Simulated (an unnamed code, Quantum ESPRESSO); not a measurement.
# Tuning the work function of Nb(100), part 7 of 9

Aim: how a monolayer of each of several elements shifts the work function of Nb(100).

Quantum ESPRESSO 7.5; plane-wave DFT, PBE, GBRV ultrasoft pseudopotentials; geometry by the unnamed code with PAW datasets.

So far. Step 9 (SCF with pw.x, N overlayer): The covered face stands at 3.65 eV against 3.63 eV when clean. Step 9 (SCF with pw.x, N overlayer): Inside the slab this potential holds the local part of the pseudopotentials, which can be repulsive at the nuclei; only its value in the vacuum has a meaning of its own.

### Step 10. Projections on atomic orbitals, N overlayer

File N.pdos.in:

```
&projwfc
  prefix = 'N.esm'
  outdir = './out'
  filpdos = 'N.pdos'
  Emin = -11.712
  Emax = 0.288
  DeltaE = 0.1
  ngauss = 0
  degauss = 0.01
/
```

Launch:

```
$ OMP_NUM_THREADS=1 mpirun -n 2 projwfc.x -in N.pdos.in > N.pdos.out
```

Numbers of over 12 decimals in the logs are rounded to 6 here.

Output:

```text
[banner, memory and clock lines left out]
Program PROJWFC v.7.5 starts

          URL

     ./out/N.esm.save/

     IMPORTANT: XC functional enforced from input :
     Exchange-correlation= PBE
                           (   1   4   3   4   0   0   0)
     Any further DFT definition will be discarded
     Please, verify this is what you really want

     negative rho (up, down):  5.815E-03 0.000E+00

     Gaussian broadening (read from input): ngauss,degauss=   0    0.010000

     Calling projwave ....

  Problem Sizes
  natomwfc =           69
  nbnd     =           42
  nkstot   =           15
  npwx     =         4095
  nkb      =           98

     Atomic states used for projection
     (read from pseudopotential files):

     state #   1: atom   1 (Nb ), wfc  1 (l=0 m= 1)
     state #   2: atom   1 (Nb ), wfc  2 (l=1 m= 1)
     state #   3: atom   1 (Nb ), wfc  2 (l=1 m= 2)
     state #   4: atom   1 (Nb ), wfc  2 (l=1 m= 3)
     state #   5: atom   1 (Nb ), wfc  3 (l=2 m= 1)
     state #   6: atom   1 (Nb ), wfc  3 (l=2 m= 2)
     state #   7: atom   1 (Nb ), wfc  3 (l=2 m= 3)
     state #   8: atom   1 (Nb ), wfc  3 (l=2 m= 4)
     state #   9: atom   1 (Nb ), wfc  3 (l=2 m= 5)
     state #  10: atom   1 (Nb ), wfc  4 (l=0 m= 1)
     state #  11: atom   1 (Nb ), wfc  5 (l=1 m= 1)
     state #  12: atom   1 (Nb ), wfc  5 (l=1 m= 2)
     state #  13: atom   1 (Nb ), wfc  5 (l=1 m= 3)
     state #  14: atom   2 (Nb ), wfc  1 (l=0 m= 1)
     state #  15: atom   2 (Nb ), wfc  2 (l=1 m= 1)
     state #  16: atom   2 (Nb ), wfc  2 (l=1 m= 2)
     state #  17: atom   2 (Nb ), wfc  2 (l=1 m= 3)
     state #  18: atom   2 (Nb ), wfc  3 (l=2 m= 1)
     state #  19: atom   2 (Nb ), wfc  3 (l=2 m= 2)
     state #  20: atom   2 (Nb ), wfc  3 (l=2 m= 3)
     state #  21: atom   2 (Nb ), wfc  3 (l=2 m= 4)
     state #  22: atom   2 (Nb ), wfc  3 (l=2 m= 5)
     state #  23: atom   2 (Nb ), wfc  4 (l=0 m= 1)
     state #  24: atom   2 (Nb ), wfc  5 (l=1 m= 1)
     state #  25: atom   2 (Nb ), wfc  5 (l=1 m= 2)
     state #  26: atom   2 (Nb ), wfc  5 (l=1 m= 3)
     state #  27: atom   3 (Nb ), wfc  1 (l=0 m= 1)
     state #  28: atom   3 (Nb ), wfc  2 (l=1 m= 1)
     state #  29: atom   3 (Nb ), wfc  2 (l=1 m= 2)
     state #  30: atom   3 (Nb ), wfc  2 (l=1 m= 3)
     state #  31: atom   3 (Nb ), wfc  3 (l=2 m= 1)
     state #  32: atom   3 (Nb ), wfc  3 (l=2 m= 2)
     state #  33: atom   3 (Nb ), wfc  3 (l=2 m= 3)
     state #  34: atom   3 (Nb ), wfc  3 (l=2 m= 4)
     state #  35: atom   3 (Nb ), wfc  3 (l=2 m= 5)
     state #  36: atom   3 (Nb ), wfc  4 (l=0 m= 1)
     state #  37: atom   3 (Nb ), wfc  5 (l=1 m= 1)
     state #  38: atom   3 (Nb ), wfc  5 (l=1 m= 2)
     state #  39: atom   3 (Nb ), wfc  5 (l=1 m= 3)
     state #  40: atom   4 (Nb ), wfc  1 (l=0 m= 1)
     state #  41: atom   4 (Nb ), wfc  2 (l=1 m= 1)
     state #  42: atom   4 (Nb ), wfc  2 (l=1 m= 2)
     state #  43: atom   4 (Nb ), wfc  2 (l=1 m= 3)
     state #  44: atom   4 (Nb ), wfc  3 (l=2 m= 1)
     state #  45: atom   4 (Nb ), wfc  3 (l=2 m= 2)
     state #  46: atom   4 (Nb ), wfc  3 (l=2 m= 3)
     state #  47: atom   4 (Nb ), wfc  3 (l=2 m= 4)
     state #  48: atom   4 (Nb ), wfc  3 (l=2 m= 5)
     state #  49: atom   4 (Nb ), wfc  4 (l=0 m= 1)
     state #  50: atom   4 (Nb ), wfc  5 (l=1 m= 1)
     state #  51: atom   4 (Nb ), wfc  5 (l=1 m= 2)
     state #  52: atom   4 (Nb ), wfc  5 (l=1 m= 3)
     state #  53: atom   5 (Nb ), wfc  1 (l=0 m= 1)
     state #  54: atom   5 (Nb ), wfc  2 (l=1 m= 1)
     state #  55: atom   5 (Nb ), wfc  2 (l=1 m= 2)
     state #  56: atom   5 (Nb ), wfc  2 (l=1 m= 3)
     state #  57: atom   5 (Nb ), wfc  3 (l=2 m= 1)
     state #  58: atom   5 (Nb ), wfc  3 (l=2 m= 2)
     state #  59: atom   5 (Nb ), wfc  3 (l=2 m= 3)
     state #  60: atom   5 (Nb ), wfc  3 (l=2 m= 4)
     state #  61: atom   5 (Nb ), wfc  3 (l=2 m= 5)
     state #  62: atom   5 (Nb ), wfc  4 (l=0 m= 1)
     state #  63: atom   5 (Nb ), wfc  5 (l=1 m= 1)
     state #  64: atom   5 (Nb ), wfc  5 (l=1 m= 2)
     state #  65: atom   5 (Nb ), wfc  5 (l=1 m= 3)
     state #  66: atom   6 (N  ), wfc  1 (l=0 m= 1)
     state #  67: atom   6 (N  ), wfc  2 (l=1 m= 1)
     state #  68: atom   6 (N  ), wfc  2 (l=1 m= 2)
     state #  69: atom   6 (N  ), wfc  2 (l=1 m= 3)

[... projections of each state ...]
Lowdin Charges:

     Atom #   1: total charge =  12.8977, s =  2.2939,
     Atom #   1: total charge =  12.8977, p =  6.6101, pz=  2.1374, px=  2.2364, py=  2.2364,
     Atom #   1: total charge =  12.8977, d =  3.9937, dz2=  0.8214, dxz=  0.7859, dyz=  0.7859, dx2-y2=  0.7895, dxy=  0.8110,
     Atom #   2: total charge =  13.0839, s =  2.2044,
     Atom #   2: total charge =  13.0839, p =  6.7954, pz=  2.2707, px=  2.2624, py=  2.2624,
     Atom #   2: total charge =  13.0839, d =  4.0841, dz2=  0.7312, dxz=  0.8895, dyz=  0.8895, dx2-y2=  0.6826, dxy=  0.8913,
     Atom #   3: total charge =  13.0385, s =  2.1840,
     Atom #   3: total charge =  13.0385, p =  6.7292, pz=  2.2500, px=  2.2396, py=  2.2396,
     Atom #   3: total charge =  13.0385, d =  4.1253, dz2=  0.6699, dxz=  0.8920, dyz=  0.8920, dx2-y2=  0.7475, dxy=  0.9239,
     Atom #   4: total charge =  12.9306, s =  2.1765,
     Atom #   4: total charge =  12.9306, p =  6.7851, pz=  2.2453, px=  2.2699, py=  2.2699,
     Atom #   4: total charge =  12.9306, d =  3.9690, dz2=  0.7437, dxz=  0.8056, dyz=  0.8056, dx2-y2=  0.7300, dxy=  0.8841,
     Atom #   5: total charge =  12.5971, s =  2.1749,
     Atom #   5: total charge =  12.5971, p =  6.6148, pz=  2.1516, px=  2.2316, py=  2.2316,
     Atom #   5: total charge =  12.5971, d =  3.8073, dz2=  0.6435, dxz=  0.9725, dyz=  0.9725, dx2-y2=  0.6148, dxy=  0.6042,
     Atom #   6: total charge =   5.3827, s =  1.4279,
     Atom #   6: total charge =   5.3827, p =  3.9548, pz=  1.3824, px=  1.2862, py=  1.2862,
     Atom #   6: total charge =   5.3827, d =  0.0000, dz2=  0.0000, dxz=  0.0000, dyz=  0.0000, dx2-y2=  0.0000, dxy=  0.0000,
     Spilling Parameter:   0.0010

Note: The following floating-point exceptions are signalling: IEEE_DIVIDE_BY_ZERO IEEE_UNDERFLOW_FLAG IEEE_DENORMAL
Note: The following floating-point exceptions are signalling: IEEE_DIVIDE_BY_ZERO IEEE_UNDERFLOW_FLAG IEEE_DENORMAL
```

Read from the output:

| Property | Result |
| --- | --- |
| spilling of the projection | 0.001 |

Projected DOS an atom over height of the atomic layer and energy from the Fermi level. Columns are the atomic layers from the bottom up.

Values in states/eV, 22 rows by 5 columns, each cell a mean:
```
1.59 0.53 0.52 0.60 0.67
2.07 0.57 0.60 0.50 0.38
3.20 1.11 0.82 0.99 0.51
1.67 0.92 1.08 1.29 0.65
1.44 0.95 1.43 1.29 0.68
1.70 1.48 1.86 1.31 0.65
1.51 1.70 1.74 1.36 0.65
1.36 1.79 1.19 1.06 0.43
1.26 1.37 1.04 0.79 0.33
1.13 1.41 1.13 0.87 0.37
0.72 1.25 1.09 0.82 0.35
0.35 0.51 0.54 0.66 1.08
0.15 0.22 0.30 0.71 1.81
0.07 0.14 0.20 0.35 1.01
0.06 0.10 0.11 0.27 0.69
0.05 0.07 0.08 0.18 0.44
0.00 0.00 0.01 0.15 0.43
0.00 0.00 0.00 0.03 0.08
0.00 0.00 0.00 0.00 0.00
0.00 0.00 0.00 0.00 0.00
0.00 0.00 0.00 0.00 0.00
0.00 0.00 0.00 0.00 0.00
```
Columns: height of the atomic layer (Å) from -3.53 to 3.38 (not evenly spaced); rows upwards: energy from the Fermi level (eV) from -8.00 to 1.20.

The atomic orbitals miss 0.1 % of the occupied states; for empty states the projections can miss much more.

### Step 11. Geometry from the unnamed code, O overlayer

Level of this step: plane-wave DFT, PBE, unnamed-code PAW (unnamed code).

System of this step: Nb(100), 5 layers, one monolayer of O on hollow sites. The cell holds 6 atoms: 5 Nb and 1 O. Its edges and angles: a = 3.300 Å, b = 3.300 Å, c = 25.600 Å, α = 90.0°, β = 90.0°, γ = 90.0°. It derives from Nb. Vacuum lies along c.

File input.yaml:

```yaml
crystal:
  lattice:
    - [3.3, 0.0, 0.0]
    - [0.0, 3.3, 0.0]
    - [0.0, 0.0, 25.6]
  atoms:
    - { symbol: Nb, position: [0.0, 0.0, 0.32421875] }
    - { symbol: Nb, position: [0.5, 0.5, 0.388671875] }
    - { symbol: Nb, position: [0.0, 0.0, 0.453125] }
    - { symbol: Nb, position: [0.5, 0.5, 0.517578125] }
    - { symbol: Nb, position: [0.0, 0.0, 0.58203125] }
    - { symbol: O, position: [0.5, 0.5, 0.6096526086] }
kpoints:
  mp_grid: { grid: [8, 8, 1] }
hamiltonian:
  xc: pbe
scf:
  occupations: { method: fermi_dirac, width: 0.1 }
  convergence: { dr2_threshold: 1.0e-08 }
efield:
  axis: 3
  dipole_correction: true
  ramp_position: 0.97
  ramp_width: 0.04
relax:
  f_tol: 0.01
  constraints: [{ sites: [0, 1, 2] }]
output:
  write_potential: true
  write_density: true
  volumetric_format: npy
```

Launch:

```
$ dft run input.yaml --threads 2 --pin off --max-ram 4096MiB --backend cpu --events-out ev --progress --plain --runs-dir out
```

Output:

```text
[...]
Crystal: 6 atoms, lattice volume = 278.784 Å³
Basis set: ecut = 420 eV, 5549 PW (Γ), exchange–correlation on 48×48×360 points (8 copies of the dense FFT grid, shifted against one another)
Bands: 43, of which v1, the nominal top of the filled ones, is band 36 counted from 1 (35 counted from 0)
Symmetry: 8 space group operations
[...]
F+E_penalty+E_count = -23327.40589728 eV   max|allowed force component| = 1.077e-3 eV/Å
  atoms:
    - { symbol: Nb, position: [0.0, 0.0, 0.32421875] }
    - { symbol: Nb, position: [0.5, 0.5, 0.388672] }
    - { symbol: Nb, position: [0.0, 0.0, 0.453125] }
    - { symbol: Nb, position: [0.5, 0.5, 0.517309] }
    - { symbol: Nb, position: [0, 0.0, 0.586612] }
    - { symbol: O, position: [0.5, 0.5, 0.602891] }
[key lines of the parts left out:]
SCF converged after 5 iterations
Free energy (F): -23327.405897 eV
Fermi energy:    4.098933 eV
Dipole field:    D = 0.033755 V/Å  (p = 0.052004 e·Å, saw-weighted, corrected)
Work function:   Φ+ = 2.8479 eV   Φ− = 3.7121 eV
```

It took 40 s on 2 threads; peak memory 0.59 GiB.

The steps of the relaxation:

| step | energy less that of the first step (eV) | largest force component (eV/Å) |
| --- | --- | --- |
| 1 | 0.0000 | 1.4659 |
| 2 | -0.1521 | 1.0403 |
| 3 | -0.0464 | 2.2887 |
| 4 | -0.1965 | 0.0677 |
| 5 | -0.1983 | 0.0167 |
| 6 | -0.1983 | 0.0011 |

Relaxation step 3 was tried and not accepted.

The atoms that moved most (Å):

| atom | dx | dy | dz | length |
| --- | --- | --- | --- | --- |
| O6 | 0.000 | 0.000 | -0.173 | 0.173 |
| Nb5 | 0.000 | 0.000 | 0.117 | 0.117 |
| Nb4 | 0.000 | 0.000 | -0.007 | 0.007 |

Final coordinates:

```cif
data_structure
_symmetry_space_group_name_H-M 'P 1'
_symmetry_Int_Tables_number 1
_cell_length_a 3.3000
_cell_length_b 3.3000
_cell_length_c 25.6000
_cell_angle_alpha 90.000
_cell_angle_beta 90.000
_cell_angle_gamma 90.000
_cell_volume 278.78
loop_
_atom_site_label
_atom_site_type_symbol
_atom_site_fract_x
_atom_site_fract_y
_atom_site_fract_z
_atom_site_occupancy
Nb1 Nb 0.00000 0.00000 0.32422 1
Nb2 Nb 0.50000 0.50000 0.38867 1
Nb3 Nb 0.00000 0.00000 0.45313 1
Nb4 Nb 0.50000 0.50000 0.51731 1
Nb5 Nb 0.00000 0.00000 0.58661 1
O6 O 0.50000 0.50000 0.60289 1
```

The relaxation lowers the energy by 33 meV an atom. Held were the atoms numbered 1, 2 and 3; the forces quoted are those on the free ones.

This step gave:

| Property | Result |
| --- | --- |
| free energy | -23327.4059 eV |
| energy at zero smearing | -23327.3002 eV |
| smearing term TS | 0.2114 eV |
| Fermi energy | 4.099 eV |
| work function of the upper face | 2.848 eV |
| work function of the lower face | 3.712 eV |
| dipole along the normal | 0.05200 e·Å |

(Continued in part 8 of 9.)

[Logs are printed without paths, hosts, clocks, repeated set-up lines and the standing remarks that a program may print on its own settings, such as how far it seeks lower states.]

[Hosts, paths, dates, database ids (printed as entryN), source tags and the programs' standing remarks are cut or masked in the printed files.]

[Maps of the electrostatic potential energy from the unnamed code leave out the sawtooth potential of an applied field or a dipole correction, so their vacuum need not be flat; planar profiles and work functions include it.]
